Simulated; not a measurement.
## Y2SOF2 (built on the sites of a database entry of YSF), mode at q = (-0.5, -0.5, 0) of 118.0i cm⁻¹, pattern of space group no. 28: energy from the parent against largest atomic shift, fitted and tested on a withheld row

System: Y2SOF2 (built on the sites of a database entry of YSF), mode at q = (-0.5, -0.5, 0) of 118.0i cm⁻¹, pattern of space group no. 28, 4 Y, 2 O, 2 S and 4 F in the cell. Cell as run: a = 4.901, b = 4.901, c = 7.101 Å, angles 90.0, 90.0, 90.0°, 12 atoms. From the study “What Y2SOF2 (built on the sites of a database entry of YSF) distorts into”.

Method: DFT PBEsol, scalar-relativistic, plane waves, PAW. Settings shared by all rows: cutoff 420 eV. Each path keeps the symmetry of its pattern, so a lower phase may lie along a pattern not tried. The starting cell was built on a prototype and not taken from a measurement, so the phase need not exist.

Results; the value marked ? is withheld:

```csv
largest atomic shift (Å),energy from the parent (meV/atom)
0,0.00
0.04,-0.25
0.08,-0.92
0.14,-2.08
0.22,?
0.32,16.23
```

**Question.** Choose a law, fit it, and give the withheld energy from the parent (largest atomic shift = 0.22 Å).

**Law.** Measured from the parent, where it is zero, the energy is expanded in even powers of the amplitude, as for a mode whose two signs are alike. In symbols, E = c2 u² + c4 u⁴ + c6 u⁶, with energy from the parent in meV/atom.

**Fit.** Least squares on 4 rows gives c2 = -161.432, c4 = 2750.17 and c6 = 3653.52.

```csv
largest atomic shift (Å),computed,fit,computed − fit
0.04,-0.25,-0.251,0.001
0.08,-0.92,-0.920,0.000
0.14,-2.08,-2.080,0.000
0.32,16.23,16.230,0.000
```

The quadratic term is negative, so the parent is unstable along this mode; the fit's minimum lies at u = 0.167 Å, 2.28 meV/atom down.

**Prediction.** At largest atomic shift = 0.22 Å the law predicts -0.957 meV/atom. The computed value is -0.97 meV/atom, 0.013 below the prediction. The row lies between fitted rows, so this is an interpolation.

Measured cost of this study's runs, whether or not they are used above (PBEsol, Y2SOF2, cutoff 420 eV), all on 8 threads of Arm Neoverse V2, shared host:

| run | atoms | k-mesh | q-mesh | runs | wall time |
| --- | --- | --- | --- | --- | --- |
| SCF | 6 | 6×6×4 | – | 1 | 1.1 s |
| cell relaxation | 6 | 6×6×4 | – | 2 | 13 to 15 s each |
| cell relaxation | 6 | 8×8×4 | – | 5 | 9.7 s to 1.9 min each |
| DFPT phonons | 6 | 8×8×4 | – | 1 | 64 s |
| DFPT phonons | 6 | 8×8×4 | 2×2×1 | 1 | 74 s |
| SCF | 6 | 8×8×4 | – | 20 | 1.2 to 3 s each |
| DFPT phonons | 6 | 6×6×4 | – | 1 | 59 s |
| cell relaxation | 6 | 6×6×6 | – | 2 | 6.6 to 8 s each |
| DFPT phonons | 6 | 6×6×6 | – | 2 | 2.3 min each |
| SCF | 12 | 6×6×4 | – | 6 | 3.2 to 5.8 s each |

[Logs are printed without paths, hosts, clocks, repeated set-up lines and the standing remarks that a program may print on its own settings, such as how far it seeks lower states.]

[Hosts, paths, dates, database ids (printed as entryN), source tags and the programs' standing remarks are cut or masked in the printed files.]
